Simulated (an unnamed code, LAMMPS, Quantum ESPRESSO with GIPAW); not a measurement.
# Si3Al8Sr7O25: 27Al MQMAS, from peak positions to sites

The model is an aluminosilicate glass of 43 atoms, Si3Al8Sr7O25, relaxed by DFT; shifts by GIPAW (PBE, against aqueous Al3+), field gradients by PAW. The triple-quantum MAS spectrum is simulated at 16.4 T (182.1 MHz, spin 5/2), sheared, with both axes in ppm so that δ_F1 = δ_iso − (10/17) δ_QIS and the centre of gravity δ_F2 = δ_iso + δ_QIS.

| ridge | atoms | δ_F1 (ppm) | δ_F2 (ppm) |
| --- | --- | --- | --- |
| 1 | 1 | 89.27 | 48.46 |
| 2 | 1 | 84.42 | 71.76 |
| 3 | 1 | 82.28 | 79.54 |
| 4 | 1 | 81.07 | 68.91 |
| 5 | 1 | 77.56 | 69.73 |
| 6 | 1 | 75.19 | 60.73 |
| 7 | 1 | 73.53 | 70.81 |
| 8 | 1 | 68.52 | 49.12 |

Q: What are the isotropic shift and the quadrupolar product behind each ridge?

δ_iso = (17 δ_F1 + 10 δ_F2) / 27 and δ_QIS = (17/27)(δ_F2 − δ_F1) = −6000 (P_Q/ν0)² ppm, with P_Q = |C_Q| (1 + η²/3)^½.

```
ridge  δ_iso (ppm)  P_Q (MHz)  surroundings in the model  mean bond (Å)  bridge angle (°)
    1         74.2      11.92                      Al[4]          1.785               130
    2         79.7       6.64                      Al[4]          1.778               131
    3         81.3       3.09                      Al[4]          1.780               140
    4         76.6       6.50                      Al[4]          1.778               132
    5         74.7       5.22                      Al[4]          1.794               136
    6         69.8       7.09                      Al[4]          1.788               138
    7         72.5       3.08                      Al[4]          1.754               151
    8         61.3       8.22                      Al[4]          1.812               145
```

The last columns come from the model and can't be read from the spectrum alone. Sites with P_Q over about 8 MHz are hard to excite and would be weak in a measured spectrum. A cell this small, quenched at 100 K/ps, samples local units but gives no reliable shares of them. Strain and the lack of motion tend to raise the couplings of tetrahedral and modifier sites above measured ones. Non-bridging oxygen on aluminium is rare in real glasses unless modifiers are in large excess, and a fast quench makes more of it. In tests on four oxide crystals this set-up gave field gradients 4 to 9 % above those of a second PAW code at oxygen, and 6 % below at Al in corundum. The response used a single k-point, (¼, ¼, ¼). In tests on three oxide cells of about 25 atoms that left errors of 1 to 3.5 ppm on Si and Al, under 1 ppm on B, Li and H and 5 to 12 ppm on O (r.m.s., against a shifted 2×2×2 mesh); other nuclei were not tested. Spans missed by up to 10 ppm on Si and Al and by tens of ppm on O, so none are given for anions. The reference line of 27Al has a scatter of 4.0 ppm.

Wall times in the study that this comes from, which may hold more runs than are used here (PBE, Sr7Al8Si3O25, 43 atoms), on shared hosts:

| program | run | k-mesh | cutoff | hardware | wall time |
| --- | --- | --- | --- | --- | --- |
| unnamed code | SCF and fields at the nuclei | 2×2×2 | 420 eV | 4 threads of Arm Neoverse V2 | 30 s |

Each time is that of one step. Some steps read the files of earlier runs, which need not all be listed here.

[Logs are printed without paths, hosts, clocks, repeated set-up lines and the standing remarks that a program may print on its own settings, such as how far it seeks lower states.]

[Hosts, paths, dates, database ids (printed as entryN), source tags and the programs' standing remarks are cut or masked in the printed files.]

[Where a shifted k mesh is named, it is that of the shielding runs; field gradients and relaxations by the unnamed code can have run on the unshifted mesh.]

[This study's Quantum ESPRESSO runs used a patched development version (8.0dev).]
